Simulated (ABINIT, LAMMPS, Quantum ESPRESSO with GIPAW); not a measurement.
# What 1H and 17O NMR sees in a model amorphous hydroxylated silica

The model is an amorphous hydroxylated silica of 45 atoms, Si13H4O28, relaxed by DFT.

```xyz
45
Lattice="8.3819 0.0770 0.0322 0.0745 8.3376 -0.0920 0.0312 -0.0926 8.7038" Properties=species:S:1:pos:R:3 pbc="T T T"
Si    1.4688    0.6057    0.5572
Si    5.5492    2.9747    0.9759
Si    1.0876    6.1225    8.0491
Si    2.7303    4.4947    1.1288
Si    6.5615    5.5364    2.3856
Si    7.9211    0.9856    4.6382
Si    3.9363    6.4901    3.1727
Si    6.5375    6.6165    8.2747
Si    2.1190    7.5223    5.3370
Si    1.4018    2.4199    3.0043
Si    3.4884    1.9512    5.3079
Si    5.3325    0.8470    3.2765
Si    7.2591    1.2962    7.7273
H     3.4718    2.5989    7.4636
H     3.0766    0.4381    7.6384
H     5.2080    5.1073    7.1603
H    -0.1706    6.4838    3.4639
O     7.9060    5.7970    7.8604
O     3.2226    5.8461    1.8722
O     6.3288    6.6526    1.1993
O     0.8077    8.1162    4.5621
O     1.1346    7.3631    0.5051
O     1.6683    6.7791    6.6857
O     6.2384    2.4695    8.2393
O     2.9020    6.4340    4.4295
O     3.0251    0.4442    5.8299
O     5.2421    6.0201    7.4886
O     1.9839    4.8318    8.4659
O     5.3166    5.6723    3.4613
O     0.2908    1.3339    8.5069
O     6.6446    8.1823    7.8532
O     4.0304    3.5627    0.7568
O     1.6435    3.7060    2.0514
O     7.9917    5.6839    3.1335
O     5.5252    1.6423    1.8909
O     8.3133    2.2945    3.7293
O     2.9402    0.7909    8.5424
O     2.4085    2.5433    4.2649
O     4.2765    8.0590    2.9196
O     6.7271    0.1986    3.8391
O     3.6738    2.9413    6.5716
O     6.5137    4.0653    1.6898
O     7.5421    1.4894    6.1317
O     1.6560    1.0928    2.0921
O     4.8808    1.8535    4.4774
```

Atoms are numbered through the whole cell, in this order.

```tsv
atom	surroundings	further	mean bond (Å)	bridge angle (°)
H14	H of Si-OH	next anion at 2.17 Å	0.977	-
H15	H of Si-OH	next anion at 1.81 Å	0.980	-
H16	H of Si-OH	next anion at 2.72 Å	0.971	-
H17	H of Si-OH	next anion at 2.20 Å	0.974	-
O18	bridging Si-O-Si	-	1.639	130
O19	bridging Si-O-Si	-	1.618	147
O20	bridging Si-O-Si	-	1.642	136
O21	bridging Si-O-Si	-	1.640	148
O22	bridging Si-O-Si	-	1.633	132
O23	bridging Si-O-Si	-	1.613	174
O24	bridging Si-O-Si	-	1.637	135
O25	bridging Si-O-Si	-	1.624	136
O26	bridging Si-O-Si	-	1.653	142
O27	Si-OH	-	1.628	-
O28	bridging Si-O-Si	-	1.628	133
O29	bridging Si-O-Si	-	1.641	124
O30	bridging Si-O-Si	-	1.639	146
O31	bridging Si-O-Si	-	1.623	158
O32	bridging Si-O-Si	-	1.643	155
O33	bridging Si-O-Si	-	1.624	145
O34	Si-OH	-	1.621	-
O35	bridging Si-O-Si	-	1.613	154
O36	bridging Si-O-Si	-	1.640	123
O37	Si-OH	-	1.633	-
O38	bridging Si-O-Si	-	1.616	153
O39	bridging Si-O-Si	-	1.621	142
O40	bridging Si-O-Si	-	1.638	127
O41	Si-OH	-	1.616	-
O42	bridging Si-O-Si	-	1.625	144
O43	bridging Si-O-Si	-	1.627	155
O44	bridging Si-O-Si	-	1.626	139
O45	bridging Si-O-Si	-	1.627	131
```

Q: Estimate the NMR parameters of these atoms (PBE; GIPAW shieldings, PAW field gradients).

To turn shieldings into shifts, lines fitted to measured solids are used. 17O: δ = (262.7 − σ) / 1.179, zero at liquid water, fitted to 6 measured sites in Al2O3, Li2SO4·H2O, MgO and SiO2, with a scatter of 5.2 ppm (standard error over the points kept). Those crystals were relaxed in atoms and cell by pw.x. The σ that goes into the line is σ_iso plus the shape term of a spherical sample, 7.1 ppm here. No line is used for 1H: fewer than four measured compounds were at hand.

σ_iso holds no macroscopic shape term. The field-gradient run gave no result, so no couplings are given.

```tsv
atom	σ_iso (ppm)	span (ppm)	δ_iso (ppm)
H14	19.06	23.4	-
H15	17.78	27.8	-
H16	20.22	20.5	-
H17	19.76	25.1	-
O18	199.4	-	47.6
O19	202.8	-	44.7
O20	189.4	-	56.1
O21	199.4	-	47.6
O22	193.1	-	53.0
O23	211.0	-	37.8
O24	210.3	-	38.3
O25	211.0	-	37.8
O26	191.4	-	54.4
O27	258.0	-	-2.1
O28	214.5	-	34.8
O29	194.2	-	52.0
O30	199.8	-	47.2
O31	210.7	-	38.0
O32	205.3	-	42.6
O33	202.5	-	45.0
O34	243.9	-	9.8
O35	210.2	-	38.5
O36	190.7	-	55.0
O37	227.4	-	23.9
O38	203.4	-	44.2
O39	203.6	-	44.0
O40	196.1	-	50.4
O41	244.3	-	9.5
O42	203.2	-	44.4
O43	210.7	-	38.0
O44	202.6	-	44.9
O45	194.7	-	51.6
```

The shorter a proton's hydrogen bond, the less it is shielded (correlation +0.91 over 4 atoms). The shares of structural units belong to this one small cell, cooled at 20 K/ps, and are not those of a real glass. The protons were placed by hand on the quenched network, which was not melted with them. Shieldings of H without the shape term lie 7.1 ppm below those of a spherical sample. Hydrogen's values are less sure: it is a fixed classical nucleus here, and the bulk susceptibility matters on its narrow scale. The response used a single k-point, (¼, ¼, ¼). In tests on three oxide cells of about 25 atoms that left errors of 1 to 3.5 ppm on Si and Al, under 1 ppm on B, Li and H and 5 to 12 ppm on O (r.m.s., against a shifted 2×2×2 mesh); other nuclei were not tested. Spans missed by up to 10 ppm on Si and Al and by tens of ppm on O, so none are given for anions.

Simulated data, not a measurement (program: Quantum ESPRESSO with GIPAW).

Wall times in the study that this comes from, which may hold more runs than are used here (PBE, Si13H4O28, 45 atoms, k-mesh 1×1×1, cutoff 50 Ry), all on 8 MPI ranks of Arm Neoverse V2, shared host:

| program | run | wall time |
| --- | --- | --- |
| Quantum ESPRESSO's pw.x | SCF | 79 s |
| Quantum ESPRESSO's gipaw.x | NMR shieldings | 9.3 min |

Each time is that of one step. Some steps read the files of earlier runs, which need not all be listed here.

[Logs are printed without paths, hosts, clocks, repeated set-up lines and the standing remarks that a program may print on its own settings, such as how far it seeks lower states.]

[Hosts, paths, dates, database ids (printed as entryN), source tags and the programs' standing remarks are cut or masked in the printed files.]

[Where a shifted k mesh is named, it is that of the shielding runs; field gradients and relaxations by the unnamed code can have run on the unshifted mesh.]

[This study's Quantum ESPRESSO runs used a patched development version (8.0dev).]
